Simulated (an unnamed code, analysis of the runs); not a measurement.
# Transmission past a defect: Ta wire along [110], 5 atoms a period, vacancy of one Ta, part 2 of 2

Wanted: the relaxed defect and the transmission past it, beside the channels of the perfect wire.

unnamed code; DFT PBE, plane waves, PAW; relaxation of a wire's period (the session's first sound run).

So far, conductance of the lead as this run defines it (G₀): step 3 (bands of the perfect wire) 1.91.

## Step 5: Transmission (continued)

Electrostatic potential energy in the ca plane at fractional y = 0.466, with atoms of Ta within 0.2 Å of it. With pseudopotentials it is smooth inside the atoms' cores, unlike the true potential.

Values in eV, 13 rows by 16 columns, each cell a mean:
```
  5   5   4   5   5   5   5   4   5   5   5   4   4   5   5   4
  5   4   2   4   5   5   3   2   4   5   4   2   3   5   5   2
  4  -3 -16  -1   5   5  -5 -17  -1   5   0 -17  -7   4   4 -11
  0 -16 -51  -9   4   3 -23 -53  -9   4  -6 -51 -27   3   2 -36
 -4  -8 -29  -3  -1   0 -13 -35  -4   0  -3 -34 -16   0   0 -22
 -1  -2 -11   0  -4  -2  -1  -9   0  -4   0  -9  -3  -2  -1  -5
 -1  -8 -33  -5  -3  -1 -18 -45  -7  -1  -5 -43 -21  -1  -1 -29
 -2  -2 -16  -5 -34 -20 -18 -44 -12 -23 -11 -42 -22 -19 -15 -29
  3   4   2  -3 -46 -29  -1  -5 -10 -46 -13  -5  -4 -37 -29  -4
  5   5   5   2 -12  -6   4   4  -1 -14  -2   4   3 -11  -8   3
  5   5   5   4   2   3   5   5   4   2   4   5   4   2   3   5
  5   5   5   5   4   4   5   5   5   4   5   5   5   4   4   5
  5   5   5   5   5   5   5   5   5   5   5   5   5   5   5   5
```
Columns run along c (16.0 Å, from fractional 0.48 to 1.00 of the cell; values clipped at the 3rd and 97th percentile), rows up along a (10.1 Å). Atoms in or near the plane, at fractional coordinates: Ta at (0.63, 0.36), Ta at (0.71, 0.45), Ta at (0.71, 0.70), Ta at (0.86, 0.45), Ta at (0.86, 0.70).

Valence density in the ca plane at fractional y = 0.466, with atoms of Ta within 0.2 Å of it. It is the smooth field of the valence electrons, not physical close to the nuclei.

Values in e/Å³, 13 rows by 16 columns, each cell a mean:
```
0.0 0.0 0.0 0.0 0.0 0.0 0.0 0.0 0.0 0.0 0.0 0.0 0.0 0.0 0.0 0.0
0.0 0.0 0.0 0.0 0.0 0.0 0.0 0.0 0.0 0.0 0.0 0.0 0.0 0.0 0.0 0.0
0.1 0.3 0.9 0.1 0.0 0.1 0.3 1.0 0.1 0.1 0.1 1.0 0.4 0.1 0.1 0.6
0.3 1.1 3.8 0.6 0.1 0.2 1.5 3.9 0.6 0.2 0.4 3.7 1.8 0.2 0.2 2.5
0.4 0.7 2.0 0.4 0.4 0.4 0.9 2.5 0.5 0.4 0.4 2.4 1.1 0.4 0.3 1.5
0.4 0.4 0.8 0.3 0.5 0.5 0.4 0.7 0.4 0.5 0.4 0.7 0.4 0.5 0.4 0.5
0.4 0.6 2.2 0.5 0.5 0.4 1.2 3.3 0.6 0.4 0.5 3.2 1.5 0.4 0.4 2.1
0.3 0.3 0.9 0.4 2.4 1.4 1.2 3.2 0.8 1.5 0.7 3.1 1.5 1.2 1.0 2.1
0.1 0.1 0.1 0.3 3.4 2.1 0.2 0.4 0.7 3.3 0.9 0.4 0.4 2.6 2.0 0.3
0.0 0.0 0.0 0.1 0.6 0.3 0.1 0.1 0.2 0.8 0.2 0.1 0.1 0.6 0.5 0.1
0.0 0.0 0.0 0.0 0.0 0.0 0.0 0.0 0.0 0.0 0.0 0.0 0.0 0.0 0.0 0.0
0.0 0.0 0.0 0.0 0.0 0.0 0.0 0.0 0.0 0.0 0.0 0.0 0.0 0.0 0.0 0.0
0.0 0.0 0.0 0.0 0.0 0.0 0.0 0.0 0.0 0.0 0.0 0.0 0.0 0.0 0.0 0.0
```
Columns run along c (16.0 Å, from fractional 0.48 to 1.00 of the cell), rows up along a (10.1 Å). Atoms in or near the plane, at fractional coordinates: Ta at (0.63, 0.36), Ta at (0.71, 0.45), Ta at (0.71, 0.70), Ta at (0.86, 0.45), Ta at (0.86, 0.70).

By hand: the program gives 8.5378 × 10^13 S/m² over the cell's cross-section of 92.58 Å² = 9.258 × 10^-19 m², so one cell conducts 7.904 × 10^-5 S. Divided by G0 = 2e²/h = 7.748 × 10^-5 S this is 1.02 G0, a resistance of 12.7 kΩ.

The conductance is 1.02 G₀, with 2 channels a spin open in the lead. The lead's Hamiltonian steps by 53.5 meV, which the program calls too much for a lead. The largest term of the program's error estimate is 82 %.

## Step 6: Landauer integrals

This step: Landauer integrals over the computed T(E), interpolated linearly between its energies (analysis of the runs above).

Conductance and thermopower are moments of T(E) over the thermal window; sliding the window along E stands for a gate that leaves T(E) rigid.

This step gave:

| Property | Result |
| --- | --- |
| conductance at 300 K, interpolated from T(E) | 1.033 G₀ |
| thermopower at 300 K | -24.98 μV/K |
| Lorenz number over L0 | 0.8256 |

T(E) held rigid; rough near sharp steps of T(E). The conductance at 300 K by shift of the leads' level:

shift of the leads' level (eV), conductance at 300 K (G₀) and a bar from the least value:
```
   -0.900       0.64 ##############
   -0.800       0.33 ####
   -0.750       0.42 #######
   -0.650       0.41 #######
   -0.550       0.62 #############
   -0.450       0.62 #############
   -0.400       0.53 ##########
   -0.300       0.64 ##############
   -0.200       0.91 ######################
   -0.150       0.73 #################
   -0.050       0.80 ###################
    0.050       1.15 ##############################
    0.150       0.51 ##########
    0.200       0.21 
    0.300       0.21 
    0.400       0.60 ############
    0.450       0.88 #####################
    0.550       0.80 ###################
    0.650       0.39 ######
    0.750       0.57 ###########
    0.800       0.51 ##########
    0.900       0.40 ######
```

T(E) held rigid; rough near sharp steps of T(E). Thermopower at 300 K against shift of the leads' level:

```csv
shift of the leads' level (eV),thermopower at 300 K (μV/K)
-0.900,18.6
-0.800,-5.12
-0.750,-7.64
-0.650,-26.5
-0.550,-19.5
-0.450,20.4
-0.400,14.5
-0.300,-31.2
-0.200,6.09
-0.150,30.4
-0.050,-34.6
0.050,5.90
0.150,101
0.200,140
0.300,-110
0.400,-58.3
0.450,-33.8
0.550,45.9
0.650,12.6
0.750,-11.6
0.800,38.4
0.900,-43.4
```

The two levels move by half the bias each and T(E) is held rigid. Current from the zero-bias T(E) against bias:

```csv
bias (V),current from the zero-bias T(E) (μA)
0.000,0
0.100,7.87
0.200,14.8
0.300,20.1
0.400,24.7
0.500,28.6
0.600,32.0
0.700,35.4
0.800,39.3
0.900,44.4
1.000,50.7
1.100,56.8
1.200,61.5
1.300,65.1
1.400,68.1
1.500,71.7
1.600,75.3
1.700,78.4
1.800,81.9
1.900,86.3
```

By hand, Mott's formula: S = −(π²k²T/3e) d ln T/dE, and π²k²T/3e = 7.33 μV/K × eV at 300 K. The computed T is 0.680 at -0.070 eV and 1.48 at +0.070 eV, so d ln T/dE ≈ 5.57 per eV and S ≈ -40.8 μV/K, against -25.0 from the integrals. The two differ since ln T is not straight over the thermal window.

The thermopower is -25.0 μV/K. The Lorenz ratio is 0.83, where the Wiedemann-Franz law gives 1. Moving the level by up to 0.1 eV either way gives -35 to 54 μV/K.

## Step 7: What came out

| Quantity | Value |
| --- | --- |
| conductance of the perfect wire | 1.91 G₀ |
| conductance, vacancy of one Ta | 1.02 G₀ (one error term of 82 %, so a rough value at best) |
| thermopower, vacancy of one Ta | -25.0 μV/K (rough, as the conductance is) |

Summed over the computed window, 27 % of the lead's open channels pass the defect; the conductance at 300 K is 1.02 G₀. With vacancy of one Ta, 52 % of the conductance of that run's own lead (1.94 G₀) is left. Transport is coherent and elastic here: the atoms are frozen, so scattering by vibrations plays no part. With vacancy of one Ta several atoms of the wire itself moved far in the relaxation, so the changed stretch between the held leads may scatter as well as the defect. The free region is short: held atoms still bear up to 1.8 eV/Å after a relaxation. Spin-orbit coupling is left out, which matters for the bands of heavy atoms. In 1 run the program finds the step of the lead's Hamiltonian too large, so longer leads may change the transmission. One term of the program's error estimate for a conductance, of a junction or of the perfect wire, reaches 82 % in this session. A junction with open d shells ran without spin, after the few moments seeded in its relaxation died away; moments on all d atoms were not tried. A cutoff under the files' recommended one was taken to save time; its effect on T(E) was not tested here.

Wall times in the study that this comes from, which may hold more runs than are used here (unnamed code, Ta), all on 4 threads of Arm Neoverse V1, shared host:

| run | level | atoms | k-mesh | cutoff | wall time |
| --- | --- | --- | --- | --- | --- |
| cell relaxation | PBE | 5 | 1×1×18 | 420 eV | 1.8 min |
| SCF and transmission | PBE | 5 | 1×1×19 | 350 eV | 4.2 min |
| relaxation of atoms | PBE, spin-polarised | 34 | 1×1×1 | 350 eV | 9.4 min |
| SCF, transmission and DOS | PBE | 34 | 1×1×3 | 350 eV | 12 min |

[Logs are printed without paths, hosts, clocks, repeated set-up lines and the standing remarks that a program may print on its own settings, such as how far it seeks lower states.]

[Hosts, paths, dates, database ids (printed as entryN), source tags and the programs' standing remarks are cut or masked in the printed files.]
